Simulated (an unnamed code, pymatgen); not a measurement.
## Powder pattern of Al2V

```cif
data_sample
_cell_length_a 3.67834
_cell_length_b 3.67834
_cell_length_c 6.63026
_cell_angle_alpha 90.0000
_cell_angle_beta 90.0000
_cell_angle_gamma 90.0000
_space_group_name_H-M_alt 'P4/nmm'
_space_group_IT_number 129
loop_
_space_group_symop_operation_xyz
  'x,y,z'
  '-y+1/2,x+1/2,z'
  '-x,-y,z'
  'y+1/2,-x+1/2,z'
  'x+1/2,-y+1/2,-z'
  '-y,-x,-z'
  '-x+1/2,y+1/2,-z'
  'y,x,-z'
  '-x+1/2,-y+1/2,-z'
  'y,-x,-z'
  'x+1/2,y+1/2,-z'
  '-y,x,-z'
  '-x,y,z'
  'y+1/2,x+1/2,z'
  'x,-y,z'
  '-y+1/2,-x+1/2,z'
loop_
_atom_site_label
_atom_site_type_symbol
_atom_site_fract_x
_atom_site_fract_y
_atom_site_fract_z
_atom_site_occupancy
  V1 V 0.500000 0.000000 0.31108 1
  Al1 Al 0.500000 0.000000 0.69088 1
  Al2 Al 0.500000 0.500000 0.000000 1
```

A made-up structure: cell and coordinates come from a PBEsol relaxation of a made-up starting structure.

Give the powder pattern for X-rays of λ = 0.4592 Å, 2θ from 1° to 25° (lines of intensity 2 or more; isotropic B of 0.47 Å² (V) and 0.61 Å² (Al)).

| 2θ (°) | d (Å) | I | hkl |
| --- | --- | --- | --- |
| 7.943 | 3.3151 | 11.9 | 002 |
| 8.187 | 3.2165 | 24.1 | 101 |
| 10.129 | 2.6010 | 37.0 | 110 |
| 10.700 | 2.4626 | 7.0 | 102 |
| 10.882 | 2.4213 | 73.6 | 111 |
| 11.926 | 2.2101 | 43.0 | 003 |
| 12.884 | 2.0463 | 100.0 | 112 |
| 14.343 | 1.8392 | 56.7 | 200 |
| 15.671 | 1.6842 | 14.2 | 113 |
| 16.416 | 1.6083 | 5.4 | 202 |
| 16.536 | 1.5966 | 5.4 | 211 |
| 17.478 | 1.5112 | 2.6 | 104 |
| 17.928 | 1.4736 | 2.4 | 212 |
| 18.694 | 1.4137 | 41.6 | 203 |
| 18.908 | 1.3978 | 2.4 | 114 |
| 20.338 | 1.3005 | 17.8 | 220 |
| 21.494 | 1.2313 | 2.7 | 204 |
| 22.413 | 1.1814 | 22.7 | 115 |
| 22.768 | 1.1632 | 5.0 | 310 |
| 23.121 | 1.1457 | 12.6 | 311 |
| 23.641 | 1.1208 | 17.2 | 223 |
| 23.984 | 1.1050 | 2.6 | 006 |
| 24.149 | 1.0976 | 23.1 | 312 |
| 24.650 | 1.0756 | 3.0 | 205 |

The strongest lines are 112 at 12.88°, 111 at 10.88° and 200 at 14.34°. These are simulated lines (pymatgen; kinematic powder X-ray diffraction, neutral independent atoms without anomalous dispersion, Lorentz-polarisation factor of an unpolarised beam without monochromator).

Intensity goes as |F|² × multiplicity × Lorentz-polarisation factor, with F = Σ f exp(−B s²) × Σ exp 2πi(hx + ky + lz) over the elements, s = sin θ/λ (f in electrons):

| hkl | s (Å⁻¹) | V: f·T × phase sum | Al: f·T × phase sum | abs F | m | LP | I |
| --- | --- | --- | --- | --- | --- | --- | --- |
| 112 | 0.244 | 15.17 × (1.44) | 8.21 × (3.47) | 50.3 | 8 | 155.9 | 100.0 |
| 203 | 0.354 | 11.93 × (1.83) | 6.77 × (3.80) | 47.5 | 8 | 72.9 | 41.6 |
| 102 | 0.203 | 16.58 × (0.00+1.39i) | 8.89 × (0.00-1.35i) | 11.0 | 8 | 227.1 | 7.0 |

For 112, |F| is 80 % of what all atoms in phase would give; for 102 it is 16 %.

Predict the lines for neutrons of λ = 1.1545 Å, 1° to 70° (lines of intensity 1 or more), with isotropic B of 1.49 Å² (V) and 1.71 Å² (Al).

```tsv
2θ (°)	d (Å)	I	hkl
9.989	6.6303	48.0	001
20.056	3.3151	2.9	002
20.677	3.2165	100.0	101
27.114	2.4626	29.7	102
27.584	2.4213	87.8	111
30.281	2.2101	33.0	003
32.770	2.0463	94.0	112
35.481	1.8944	6.8	103
36.585	1.8392	47.5	200
38.018	1.7723	11.2	201
40.761	1.6576	6.0	004
42.069	1.6083	2.3	202
42.391	1.5966	40.5	211
44.912	1.5112	20.2	104
46.125	1.4736	17.5	212
48.199	1.4137	44.2	203
48.782	1.3978	11.3	114
51.882	1.3196	5.4	213
52.702	1.3005	19.5	220
53.786	1.2762	4.8	221
55.128	1.2475	1.0	105
55.915	1.2313	11.0	204
56.954	1.2107	1.1	222
57.211	1.2057	9.6	301
58.500	1.1814	28.6	115
59.259	1.1676	20.0	214
60.260	1.1500	4.4	302
60.509	1.1457	26.6	311
61.997	1.1208	23.0	223
62.984	1.1050	4.0	006
63.461	1.0976	36.7	312
65.149	1.0722	1.5	303
66.110	1.0583	4.6	106
67.993	1.0324	1.2	215
68.691	1.0232	6.3	224
69.162	1.0171	1.1	116
69.848	1.0083	11.2	321
```

The strongest lines are 101 at 20.68°, 112 at 32.77° and 111 at 27.58°. These are simulated lines (pymatgen; kinematic powder neutron diffraction, constant wavelength, bound coherent scattering lengths of natural elements, Lorentz factor 1/(sin² θ cos θ), nuclear scattering alone).

Scattering powers: V Z = 23, b = -0.3824 fm and Al Z = 13, b = 3.449 fm. V scatters neutrons with a negative length.

Measured cost of the runs behind these results (Al2V), all on 4 threads of Intel Xeon Platinum 8259CL at 2.50GHz (Skylake/Cascade Lake), shared host:

| program | run | level | atoms | k-mesh | cutoff | wall time |
| --- | --- | --- | --- | --- | --- | --- |
| pymatgen | X-ray powder pattern | – | – | – | – | 1.9 s |
| pymatgen | neutron powder pattern | – | – | – | – | 1.9 s |
| unnamed code | cell relaxation | PBEsol, spin-polarised | 6 | 7×7×5 | 420 eV | 35 s |

[Logs are printed without paths, hosts, clocks, repeated set-up lines and the standing remarks that a program may print on its own settings, such as how far it seeks lower states.]

[A formula made up here can match a known compound.]
